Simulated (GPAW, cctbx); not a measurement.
# HfRu: deformation density and structure factors from DFT

Question: by how much does bonding change the X-ray structure factors of HfRu, how firmly does DFT give the change, and what does a routine refinement make of it?

The structure was built from the caesium chloride structure type, with a starting volume within about 10 % of a database entry's, and then relaxed; it need not be the stable form. All numbers below are calculated.

**1. Relax the structure**

The density hangs on the geometry, so cell and atoms are relaxed first, with the symmetry held. The cutoff is set higher than for the density because stress converges slowly with plane waves.

Settings: GPAW 26.7.0, PBE, 570 eV, 6×6×6 k-points, Fermi–Dirac width 0.1 eV, BFGS to 0.03 eV/Å.

```text
cell
1.0
     3.186517494    0.000000000    0.000000000
     0.000000000    3.186517494    0.000000000
     0.000000000    0.000000000    3.186517494
Hf Ru
1 1
Direct
0.000000000 0.000000000 0.000000000
0.500000000 0.500000000 0.500000000
```

```console
$ OMP_NUM_THREADS=1 mpirun -n 4 gpaw python run.py > gpaw.log
```

```text
BFGS:    0      -18.395452        1.320610
BFGS:    1      -18.452620        0.674165
BFGS:    2      -18.474328        0.035681
BFGS:    3      -18.474458        0.002907
cell  3.2503 3.2503 3.2503  90.00 90.00 90.00
volume 34.338 A^3, largest force 0.000 eV/A, largest stress 0.03 GPa
```

After 3 steps the volume has changed by +6.1 % and the energy by -0.079 eV; the largest stress left is 0.03 GPa. It took 12 s on 4 cores of Arm Neoverse V2 (shared host), peak memory 0.7 GiB.

Relaxed structure: Pm-3m (no. 221), a = 3.2503 Å, b = 3.2503 Å, c = 3.2503 Å, α = 90.00°, β = 90.00°, γ = 90.00°.

```
atom  mult.    x    y    z
 Hf1      1    0    0    0
 Ru1      1  1/2  1/2  1/2
```

**2. The all-electron density**

X-rays see the whole electron density, so the PAW density is rebuilt with its core regions. Subtracting spherical free atoms from the same code cancels the cores and leaves the deformation density Δρ, the part due to bonding.

Settings: PBE, 450 eV, 7×7×7 k-points, Fermi–Dirac width 0.1 eV; primitive cell of 2 atoms.

```console
$ OMP_NUM_THREADS=1 mpirun -n 4 gpaw python run.py > gpaw.log
```

```text
|iter:   1|       0s |  -19.478702 | +0.09 |       |
|iter:   2|       0s |  -19.127002 | -2.22 | -1.10 |
|iter:   3|       0s |  -18.591204 | -1.63 | -1.18 |
...
|iter:   7|       0s |  -18.490671c| -5.25 | -3.24 |
|iter:   8|       1s |  -18.490673c| -6.86 | -3.93 |
|iter:   9|       1s |  -18.490673c| -7.59c| -4.47c|
```

```text
grid (32, 32, 32)  electrons 116.000  moved by bonding 0.661 e
deformation density beyond 0.5 A of the nuclei: max 0.150, min -0.572 e/A^3
atom        x       y       z   Voronoi charge  moment
Hf1    0.0000  0.0000  0.0000      0.161       0.00
Ru2    0.5000  0.5000  0.5000     -0.161       0.00
mean inner potential of superposed free atoms 31.097 V
total magnetic moment 0.000 muB
```

Deformation density in a plane through the shortest contact of the Hf atom at the origin, in 0.01 e/Å³ (clipped at ±99); x from -1.6 to 4.4 Å, y from 2.4 down to -2.4 Å:

```text
  .  -2  -2   4   3  -1   .   .  -3   4   3  -3   1   .   .  -2
 -6  -9  -2   3   3   2   8 -29 -12   3   3  -2  -3   1  -6  -9
 -5  -4  -1   2   4   5   4  -2   1   5   4   2   0  -2  -5  -4
  1   0  -2  -3  -1   2   3   4   5   4   2   4   5   3   1   0
  4   0  -6  -9  -3  -3  -2   3   4  -2 -15   0   5   3   4   1
  4   0  -6  -4   .   1  -4   1   4  -4 -44   .  -1   1   4   1
  5   0  -1   .   .   .  -1   1   5   7   .   .   .   8   5   1
  4   1  -4   1   .  -4  -6   0   4   1  -1   . -44  -4   4   1
  4   3  -2  -3  -3  -9  -6   1   4   3   5   0 -15  -2   4   3
  5   4   3   2  -1  -3  -2   0   1   3   5   4   2   4   5   4
  1  -2   4   5   4   2  -1  -4  -5  -3   0   2   4   5   1  -2
-12 -28   8   2   3   3  -2  -9  -6   1  -3  -2   3   3 -11 -29
 -3   .   .  -1   3   4  -2  -2   .   .   1  -3   3   4  -2   .
```

Atoms in or within 0.15 Å of the plane: Hf (0.0, 0.0), Ru (2.8, 0.0) Å. Dots mark points within about 0.45 Å of a nucleus; large values next to them are atomic features.

Ru gains most (-0.16 e) and Hf loses most (+0.16 e), as electronegativity suggests. Along the shortest contact from the Hf atom at the map's origin, Hf–Ru at 2.81 Å, Δρ is +0.04 e/Å³ at the midpoint; the highest value on the line, +0.14, lies at the edge of the range, 0.5 Å from Ru, and is an atomic rather than a bond feature: little piles up between the atoms. At the midpoints of other shortest contacts it is -0.01 (Hf–Hf, 3.25 Å) and +0.05 (Ru–Ru, 3.25 Å) e/Å³. Point values carry grid noise of about 0.01 e/Å³. The run needed 9 iterations, 4.9 s.

**3. Structure factors**

The Fourier components of Δρ, added to those of the free atoms, give the static X-ray structure factors; the Mott–Bethe relation turns them into the Fourier components V of the potential that fast electrons feel.

```text
static structure factors of the conventional cell: F in electrons, V (Mott-Bethe) in volts
   h  k  l      d  |F| table  |F| free   |F| DFT   change   |V| free  |V| DFT  change %
   0  1  0  3.2503    26.290    26.322    26.293   -0.029     2.367    2.407      1.7
   0  1  1  2.2983    93.770    93.625    93.332   -0.293    15.777   15.983      1.3
   1  1  1  1.8766    24.843    24.726    24.901    0.176     1.539    1.456     -5.4
   0  2  0  1.6252    83.088    82.969    82.803   -0.166    11.645   11.703      0.5
   0  2  1  1.4536    23.273    23.149    23.228    0.079     1.368    1.346     -1.6
   1  2  1  1.3269    75.713    75.668    75.772    0.104     9.479    9.455     -0.3
   0  2  2  1.1492    70.216    70.202    70.288    0.086     8.073    8.058     -0.2
   1  2  2  1.0834    20.437    20.329    20.246   -0.083     1.202    1.215      1.1
   0  3  0  1.0834    20.437    20.329    20.416    0.087     1.202    1.188     -1.1
   0  3  1  1.0278    65.923    65.899    65.818   -0.081     7.065    7.077      0.2
   1  3  1  0.9800    19.240    19.133    19.125   -0.009     1.137    1.138      0.1
   2  2  2  0.9383    62.438    62.382    62.489    0.106     6.301    6.288     -0.2
   0  3  2  0.9015    18.168    18.065    18.024   -0.041     1.078    1.082      0.4
```

The largest X-ray change is -0.29 e on 011, 0.3 % of |F|. For electrons V goes as (Z − F)/g², so a change of F counts against Z − F, which is small at low angle and wherever the atoms' terms cancel: |V| of 111 moves by -5.4 % (1.54 to 1.46 V) against +0.7 % in |F|. The last three rows still change by up to 0.11 e, so the effect has not died out in this range. The tabulated Hartree–Fock atoms differ from the free DFT atoms by up to 0.14 e, so the choice of reference atom matters too.

**4. Which functional?**

The same geometry is run with other functionals, to see whether the bonding signal is larger than the spread between approximations. Free atoms are LDA for LDA and PBE otherwise; meta-GGAs and hybrids keep PBE cores. Any other changed setting is in the row's label.

| run | ΔF 011 (e) | ΔF 111 (e) | ΔF 020 (e) | q(Ru) (e) | moved (e) | time |
| --- | --- | --- | --- | --- | --- | --- |
| PBE | -0.293 | +0.176 | -0.166 | -0.161 | 0.661 | 4.9 s |
| LDA | -0.283 | +0.172 | -0.178 | -0.160 | 0.632 | 4.6 s |
| RPBE | -0.288 | +0.178 | -0.157 | -0.170 | 0.669 | 4.8 s |
| r2SCAN | -0.290 | +0.200 | -0.159 | -0.191 | 0.716 | 6.8 s |
| PBE 300 eV | -0.300 | +0.179 | -0.168 | -0.158 | 0.675 | 4.3 s |
| PBE 650 eV | -0.293 | +0.176 | -0.166 | -0.162 | 0.650 | 6.1 s |
| PBE 3×3×3 | -0.290 | +0.193 | -0.178 | -0.201 | 0.683 | 4.1 s |
| PBE 1×1×1 (unsound) | -0.143 | +0.020 | -0.194 | -0.116 | 0.588 | 3.7 s |

At the base's settings ΔF(011) spans -0.293 to -0.283 e, a spread of 3 % of the PBE value; over the three listed reflections the spread is at most 16 %, so sign and size hold across the functionals. The run marked unsound (k-mesh far too coarse) misses ΔF(011) by 0.150 e. Times are from shared hosts.

**5. Refining ordinary atoms against data with bonding**

Routine crystallography fits spherical atoms. To see the bias, intensities are simulated from tabulated atoms plus the DFT change ΔF, so that bonding alone can misfit (2300 reflections of the full sphere, merged to the counts below, to 0.4 Å, 0.5 % proportional noise plus counting noise, assumed isotropic U as listed, Δρ smeared by the mean U) and refined with cctbx over different ranges.

| range | data | R1 | GooF | U Hf1 (true 0.0046) | U Ru1 (true 0.0056) | largest shift (Å) | Δρ max, min (e/Å³) |
| --- | --- | --- | --- | --- | --- | --- | --- |
| all data | 85 | 0.0019 | 1.13 | 0.0046 | 0.0056 | 0.0000 | 0.16, -0.37 |
| low resolution, d > 0.84 | 14 | 0.0025 | 1.87 | 0.0046 | 0.0054 | 0.0000 | 0.12, -0.14 |
| high order, d < 0.75 | 66 | 0.0014 | 0.80 | 0.0046 | 0.0056 | 0.0000 | 0.17, -0.17 |
| occupancies free, d > 0.7 | 22 | 0.0023 | 1.77 | 0.0046 | 0.0055 | 0.0000 | 0.10, -0.29 |

With all data GooF is 1.13, diluted by the many high-angle data; the misfit shows at low resolution; the top residual peak, near noise level, lies 1.40 Å from Ru and 1.62 Å from Hf, between them. No U is off by more than 3 s.u. at low resolution. Symmetry fixes every coordinate, so the shifts are zero by construction. With Hf1 held at 1 and the scale free, the other occupancies refine to Ru1 0.999(0.002), within three s.u. of full.

**6. Answer**

Bonding moves 0.66 e in the primitive cell of HfRu and changes the structure factors of the conventional cell in the table above by at most 0.29 e (011, 0.3 %), and among reflections above 2 % of the strongest by up to 0.7 % (111). The shortest bond, Hf–Ru, has Δρ = +0.04 e/Å³ at its midpoint. At the base's settings ΔF(011) spans -0.293 to -0.283 e, a spread of 3 % of the PBE value; over the three listed reflections the spread is at most 16 %, so sign and size hold across the functionals. With all data GooF is 1.13, diluted by the many high-angle data. Limits: static density, frozen cores, no spin–orbit coupling.

[Outputs are excerpts: Python notices, other lines and further rows are left out; steps that failed or that the build refused (PBEsol, TPSS) are not shown.]

[Logs are printed without paths, hosts, clocks, repeated set-up lines and the standing remarks that a program may print on its own settings, such as how far it seeks lower states.]
